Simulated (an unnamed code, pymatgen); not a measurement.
## CaZn7: calculated diffraction lines

Space group P-6m2 (no. 187), a = 6.0912 Å, c = 4.4205 Å.

```csv
site,atom,x,y,z
1e,Zn,2/3,1/3,0
3j,Zn,0.6333,0.8166,0
3k,Zn,0.4943,0.9886,1/2
1b,Ca,0,0,1/2
```

The structure is made up (other elements in a known structure type) and was relaxed with DFT (PBE) in that symmetry; it need not be stable.

Q: Which lines appear with Co Kα (mean) X-rays, λ = 1.79026 Å between 5° and 75°, and how strong are they (lines of intensity 2 or more; isotropic B of 1.02 Å² (Zn) and 1.16 Å² (Ca))?

| 2θ (°) | d (Å) | I | hkl |
| --- | --- | --- | --- |
| 19.539 | 5.2752 | 8.1 | 100 |
| 39.678 | 2.6376 | 26.9 | 200 |
| 46.556 | 2.2650 | 100.0 | 201 |
| 47.781 | 2.2102 | 21.3 | 002 |
| 59.011 | 1.8175 | 2.8 | 211 |
| 63.793 | 1.6941 | 11.8 | 202 |
| 66.441 | 1.6339 | 2.1 | 301 |
| 72.004 | 1.5228 | 14.5 | 220 |

The strongest lines are 201 at 46.56°, 200 at 39.68° and 002 at 47.78°. Calculated with pymatgen: kinematic powder X-ray diffraction, neutral independent atoms without anomalous dispersion, Lorentz-polarisation factor of an unpolarised beam without monochromator.

Intensity goes as |F|² × multiplicity × Lorentz-polarisation factor, with F = Σ f exp(−B s²) × Σ exp 2πi(hx + ky + lz) over the elements, s = sin θ/λ (f in electrons):

| hkl | s (Å⁻¹) | Zn: f·T × phase sum | Ca: f·T × phase sum | abs F | m | LP | I |
| --- | --- | --- | --- | --- | --- | --- | --- |
| 201 | 0.221 | 22.40 × (-4.93+3.35i) | 12.94 × (-1.00) | 144.3 | 12 | 10.3 | 100.0 |
| 211 | 0.275 | 19.97 × (1.66-0.16i) | 11.26 × (-1.00) | 22.2 | 24 | 6.0 | 2.8 |
| 220 | 0.328 | 17.66 × (6.57) | 9.81 × (1.00) | 125.9 | 6 | 3.9 | 14.5 |

For 201, |F| is 85 % of what all atoms in phase would give; for 211 it is 15 %.

Q: Which lines appear with neutrons of λ = 1.622 Å between 10° and 75°, and how strong are they (lines of intensity 0.1 or more; isotropic B of 0.63 Å² (Zn) and 0.85 Å² (Ca))?

```
2θ (°)   d (Å)      I  hkl
17.687  5.2752    2.5  100
27.698  3.3882    0.2  101
35.815  2.6376   22.4  200
37.733  2.5080    0.2  111
41.961  2.2650  100.0  201
43.052  2.2102   21.9  002
46.886  2.0385    0.8  102
48.003  1.9938    1.4  210
53.003  1.8175    2.2  211
54.932  1.7584    0.5  300
57.204  1.6941   18.8  202
59.520  1.6339    3.2  301
64.359  1.5228   28.5  220
66.433  1.4805    1.5  212
67.327  1.4631    0.4  310
71.449  1.3890    0.4  311
72.225  1.3760    0.6  302
```

The strongest lines are 201 at 41.96°, 220 at 64.36° and 200 at 35.81°. These are simulated lines (pymatgen; kinematic powder neutron diffraction, constant wavelength, bound coherent scattering lengths of natural elements, Lorentz factor 1/(sin² θ cos θ), nuclear scattering alone).

Scattering powers: Zn Z = 30, b = 5.68 fm and Ca Z = 20, b = 4.7 fm.

What the underlying runs cost (CaZn7), all on 4 threads of Arm Neoverse V1, shared host:

| program | run | level | atoms | k-mesh | cutoff | wall time |
| --- | --- | --- | --- | --- | --- | --- |
| pymatgen | X-ray powder pattern | – | – | – | – | 1.6 s |
| pymatgen | neutron powder pattern | – | – | – | – | 1.6 s |
| unnamed code | cell relaxation | PBE | 8 | 5×5×6 | 420 eV | 34 s |

[Logs are printed without paths, hosts, clocks, repeated set-up lines and the standing remarks that a program may print on its own settings, such as how far it seeks lower states.]

[A formula made up here can match a known compound.]
